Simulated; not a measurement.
**BaCS3 (built on the sites of a database entry of BaCO3): phonon inputs changed**

Wanted: the effect of changed and faulty phonon settings on BaCS3 (built on the sites of a database entry of BaCO3).

Program: an electronic-structure code. Level of theory: DFT PBEsol, scalar-relativistic, plane waves, PAW. Results are calculated unless marked as measured.

This is a report of a sequence of runs, with most program output left out.

The structure was built from a prototype and need not be the compound's stable phase.

### Step 1. The starting structure

The structure is trigonal, space group R3m (No. 160). The conventional cell has a = 6.478 Å, b = 6.478 Å, c = 9.141 Å, α = 90.00°, β = 90.00°, γ = 120.00°. Nearest to Ba lie 4 C at 3.16 to 3.74 Å and 12 S at 3.24 to 3.63 Å. Nearest to C lie 6 S at 1.71 to 3.60 Å and 4 Ba at 3.16 to 3.74 Å. Nearest to S lie 2 C at 1.71 to 3.60 Å and 4 Ba at 3.24 to 3.63 Å. Farther neighbours and most contacts between anions are not listed.

### Step 2. Linear response at the zone centre

The cell comes from relaxations at this level that are not shown. The zone centre comes first: it holds the modes that light can see, as far as symmetry allows. The response to a homogeneous field gives the Born charges and the dielectric tensor, and its change with displacement the Raman tensors.

input.yaml reads:

```yaml
crystal:
  lattice:
    - [3.2391003176, 1.8700954403, 3.0470884048]
    - [-3.2391003176, 1.8700954403, 3.0470884048]
    - [0.0, -3.7401908806, 3.0470884048]
  atoms:
    - { symbol: Ba, position: [0.1057154144, 0.1057154144, 0.1057154144] }
    - { symbol: C, position: [0.4513926755, 0.4513926755, 0.4513926755] }
    - { symbol: S, position: [0.1386536028, 0.5961196436, 0.5961196436] }
    - { symbol: S, position: [0.5961196436, 0.1386536028, 0.5961196436] }
    - { symbol: S, position: [0.5961196436, 0.5961196436, 0.1386536028] }
kpoints:
  mp_grid: { grid: [6, 6, 6] }
hamiltonian:
  xc: pbesol
scf:
  occupations: { method: fixed }
output:
  eigenvalues: true
phonons:
  method: dfpt
  dielectric: true
  rigid_motions: translations
  raman: true
```

The run is started by

```bash
$ dft run input.yaml --threads 8 --pin off --max-ram 14336MiB --backend cpu --events-out ev --progress --plain --runs-dir out
```

It took 3.5 min on 8 threads of Arm Neoverse N1, shared host; peak memory 2.4 GiB.

This step gave:

* gap on the k-mesh: 0.6910 eV
* volume per atom: 22.15 Å³
* sum-rule residual before enforcement: 5.30e-5 eV/Å²
* miss of the charge sum rule: 0.001944 e
* estimated error of the dielectric tensor: 0.02397
* estimated error of the Born charges: 0.01745 e
* point group: 3m
* highest optical mode at the zone centre (no LO-TO term): 906.2 cm⁻¹
* lowest optical zone-centre mode: 54.47 cm⁻¹
* mean high-frequency dielectric constant: 6.190
* largest Born charge (third of the trace): 2.928 e
* mean static dielectric constant: 16.09
* top of the zone-centre spectrum with the field: 940.6 cm⁻¹

Without the LO-TO term. Patterns of degenerate modes are one choice out of their space. Modes at Γ, with each element's share of the kinetic energy:

```tsv
mode	frequency (cm⁻¹)	symmetry	Ba %	C %	S %
1	0.0	acoustic	56	5	39
2	0.0	acoustic	56	5	39
3	0.0	acoustic	56	5	39
4	54.5	A1	44	5	51
5	107.6	E	35	6	58
6	107.6	E	35	6	58
7	123.2	E	8	2	90
8	123.2	E	8	2	90
9	129.5	A2	0	0	100
10	300.9	E	1	4	95
11	300.9	E	1	4	95
12	489.3	A1	0	72	28
13	524.5	A1	0	19	81
14	906.2	E	0	83	17
15	906.2	E	0	83	17
```

Displacements in mode 4 (54.5 cm⁻¹), the largest set to 1:
```
Ba1  0.00  0.00  0.78
C2   0.00  0.00 -0.88
S3   0.01  0.01 -1.00
S4  -0.01  0.01 -1.00
S5   0.00 -0.01 -1.00
```

Displacements in mode 14 (906.2 cm⁻¹), the largest set to 1:
```
Ba1  0.00  0.00  0.00
C2   0.00  1.00  0.00
S3  -0.09 -0.08 -0.01
S4   0.09 -0.08 -0.01
S5   0.00 -0.22  0.01
```

Before it was imposed, the acoustic sum rule was missed by 5.3e-5 eV/Å² and the charge sum rule by 0.0019 e. Small misses are needed for a sound result but don't prove that mesh and cutoff are converged. The lowest optical mode is real, 54.5 cm⁻¹.

The log warns of the k mesh: “the force constants stand on the 6×6×6 k-mesh, whose period is 12.65 times the interband length at k = (-0.5000, -0.5000, -0.5000), direct gap 0.691 eV, under 14: take them and everything formed from them as unconverged”.

### Step 3. Phonons on a q mesh

Stability and thermal properties need the whole zone. Linear response on a 2×2×2 q mesh gives force constants as far as a supercell of that size would, and the tensors from the zone-centre run are typed in so that the long-range dipole term is interpolated apart.

input.yaml, the sections that differ from step 2:

```yaml
phonons:
  method: dfpt
  qmesh: [2, 2, 2]
  temperatures: { t_max: 1000, t_step: 50 }
  qpath:
    path:
      - [[0.0, 0.0, 0.0], [0.5, 0.5, 0.5], [0.58222208, 0.41777792, 0.5]]
      - [[0.5, -0.41777792, 0.41777792], [0.5, 0.0, 0.0], [0.0, 0.0, 0.0], [0.45888896, -0.45888896, 0.0]]
      - [[0.54111104, 0.0, 0.45888896], [0.5, 0.0, 0.5], [0.0, 0.0, 0.0]]
    npoints: 10
  non_analytic_term:
    high_frequency_dielectric_tensor: [[7.0137, 0.0, 0.0], [0.0, 7.0137, 0.0], [0.0, 0.0, 4.5434]]
    born_effective_charges:
      - { species: Ba, tensor: [[3.0521, 0.0, 0.0], [0.0, 3.0521, 0.0], [0.0, 0.0, 2.6794]] }
      - { species: C, tensor: [[2.8407, 0.0, 0.0], [0.0, 2.8407, 0.0], [0.0, 0.0, -0.963]] }
      - { species: S, tensor: [[-2.3214, -0.6186, 0.1614], [-0.6186, -1.6071, 0.0932], [0.2456, 0.1418, -0.5721]] }
      - { species: S, tensor: [[-2.3214, 0.6186, -0.1614], [0.6186, -1.6071, 0.0932], [-0.2456, 0.1418, -0.5721]] }
      - { species: S, tensor: [[-1.25, 0.0, 0.0], [0.0, -2.6786, -0.1863], [0.0, -0.2836, -0.5721]] }
    source: "zone-centre run at this cell"
# crystal, kpoints, hamiltonian, scf, output: as in step 2
```

Run time: 2.3 min. Hardware: 8 threads; peak memory 1.1 GiB.

This step gave:

* sum-rule residual before enforcement: 1.95e-5 eV/Å²
* lowest frequency on the path: -54.93 cm⁻¹
* highest frequency on the path or at a solved wavevector: 942.6 cm⁻¹
* lowest mode on the q mesh (acoustic modes at Γ apart): -54.93 cm⁻¹

Frequencies (cm⁻¹) solved at each irreducible wavevector; negative means imaginary. Frequencies by wavevector, by row:

```tsv
q in reciprocal lattice units	star	mode 1	mode 2	mode 3	mode 4	mode 13	mode 14	mode 15
0 0 0	1	0	0	0	54.5	524.5	906.2	906.2
0 0 -0.5	3	41.1	41.4	77.3	91.6	518.5	891.9	934.2
0 -0.5 -0.5	3	35.2	47.3	67.3	83.1	517.4	921.5	923.2
-0.5 -0.5 -0.5	1	-54.9	-54.9	49	80	522.6	942.6	942.6
```

Symmetry leaves 4 wavevectors to solve. The lowest mode among them, the acoustic zeros apart, lies at q = (-0.5, -0.5, -0.5) and is imaginary, 54.9i cm⁻¹, so the energy falls along it.

### Step 4. Test: SCF threshold 1e-05 eV

The change under test: SCF threshold 1e-05 eV. Left out, the threshold of a response run is 1e-10 eV or tighter, since second derivatives need a tighter ground state than energies do; the typed value is looser. Against the base run the input also has its own field response in place of the typed tensors and a cap on SCF iterations.

input.yaml, the sections that differ from step 3:

```yaml
scf:
  occupations: { method: fixed }
  max_iter: 50
  convergence: { dr2_threshold: 1.0e-05 }
phonons:
  method: dfpt
  dielectric: true
  rigid_motions: translations
  qmesh: [2, 2, 2]
  temperatures: { t_max: 1000, t_step: 50 }
  qpath:
    path:
      - [[0.0, 0.0, 0.0], [0.5, 0.5, 0.5], [0.58222208, 0.41777792, 0.5]]
      - [[0.5, -0.41777792, 0.41777792], [0.5, 0.0, 0.0], [0.0, 0.0, 0.0], [0.45888896, -0.45888896, 0.0]]
      - [[0.54111104, 0.0, 0.45888896], [0.5, 0.0, 0.5], [0.0, 0.0, 0.0]]
    npoints: 10
# crystal, kpoints, hamiltonian, output: as in step 3
```

The job ended after 3.2 min (8 threads; peak memory 1.6 GiB).

Numbers from this step:

| Item | Value |
| --- | --- |
| gap on the k-mesh | 0.6909 eV |
| sum-rule residual before enforcement | 0.007899 eV/Å² |
| miss of the charge sum rule | 0.003021 e |
| estimated error of the dielectric tensor | 0.02413 |
| estimated error of the Born charges | 0.02613 e |
| lowest optical zone-centre mode | 54.46 cm⁻¹ |
| mean high-frequency dielectric constant | 6.188 |
| largest Born charge (third of the trace) | 2.927 e |

Frequencies (cm⁻¹) solved at each irreducible wavevector; negative means imaginary. Frequencies by wavevector, by row:

(Unchanged from step 3.)

Without the LO-TO term. Patterns of degenerate modes are one choice out of their space. The modes at Γ (shares of kinetic energy by element, %):

(Unchanged from step 2.)

With SCF threshold 1e-05 eV the modes on the same q mesh, paired by rank, move by less than 0.1 cm⁻¹.

The log warns of the k mesh: “the force constants stand on the 6×6×6 k-mesh, whose period is 12.65 times the interband length at k = (-0.5000, -0.5000, -0.5000), direct gap 0.691 eV, under 14: take them and everything formed from them as unconverged”.

### Step 5. Test: spin polarisation on

The change under test: spin polarisation on. A non-magnetic cell should fall back to the same result. Against the base run the input also has no typed dielectric and Born tensors, no q mesh and Gaussian smearing of 0.05 eV.

input.yaml reads:

```yaml
crystal:
  lattice:
    - [3.2391003176, 1.8700954403, 3.0470884048]
    - [-3.2391003176, 1.8700954403, 3.0470884048]
    - [0.0, -3.7401908806, 3.0470884048]
  atoms:
    - { symbol: Ba, position: [0.1057154144, 0.1057154144, 0.1057154144], spin: 1.0 }
    - { symbol: C, position: [0.4513926755, 0.4513926755, 0.4513926755] }
    - { symbol: S, position: [0.1386536028, 0.5961196436, 0.5961196436] }
    - { symbol: S, position: [0.5961196436, 0.1386536028, 0.5961196436] }
    - { symbol: S, position: [0.5961196436, 0.5961196436, 0.1386536028] }
kpoints:
  mp_grid: { grid: [6, 6, 6] }
hamiltonian:
  xc: pbesol
scf:
  occupations: { method: gaussian, width: 0.05 }
output:
  eigenvalues: true
  populations: true
magnetization:
  spin_polarized: true
phonons:
  method: dfpt
```

The job ended after 79 s (8 threads; peak memory 1.8 GiB).

Numbers from this step:

| Quantity | Value |
| --- | --- |
| gap on the k-mesh | 0.6910 eV |
| gap by spin | 0.6910, 0.6910 eV |
| sum-rule residual before enforcement | 1.86e-4 eV/Å² |
| lowest optical zone-centre mode | 54.47 cm⁻¹ |

Without the LO-TO term. Patterns of degenerate modes are one choice out of their space. The modes at Γ (shares of kinetic energy by element, %):

(Unchanged from step 2.)

With spin polarisation on the modes at Γ move by less than 0.1 cm⁻¹.

### Step 6. Results

- highest optical mode at the zone centre (no LO-TO term), base: 906 cm⁻¹
- lowest optical zone-centre mode, base: 54.5 cm⁻¹
- highest optical mode at the zone centre (no LO-TO term), SCF threshold 1e-05 eV: 906 cm⁻¹
- lowest optical zone-centre mode, SCF threshold 1e-05 eV: 54.5 cm⁻¹
- highest optical mode at the zone centre (no LO-TO term), spin polarisation on: 906 cm⁻¹
- lowest optical zone-centre mode, spin polarisation on: 54.5 cm⁻¹

In words: With SCF threshold 1e-05 eV the modes on the same q mesh, paired by rank, move by less than 0.1 cm⁻¹. With spin polarisation on the modes at Γ move by less than 0.1 cm⁻¹. The base run itself has imaginary modes: it ran to its end, but the structure is not a minimum. With the field response the log warns that the k mesh is coarse for the force constants too, so the frequencies may not be converged. The program warns that the interpolation holds no quadrupole term, so branches close to Γ can be off in this crystal. Spin-orbit coupling is left out, which can matter for the heavy elements here. The starting cell was built on a prototype and not taken from a measurement, so the phase need not exist. These are harmonic frequencies at zero temperature: anharmonic shifts, linewidths and thermal expansion are left out.

[Logs are printed without paths, hosts, clocks, repeated set-up lines and the standing remarks that a program may print on its own settings, such as how far it seeks lower states.]

[Hosts, paths, dates, database ids (printed as entryN), source tags and the programs' standing remarks are cut or masked in the printed files.]
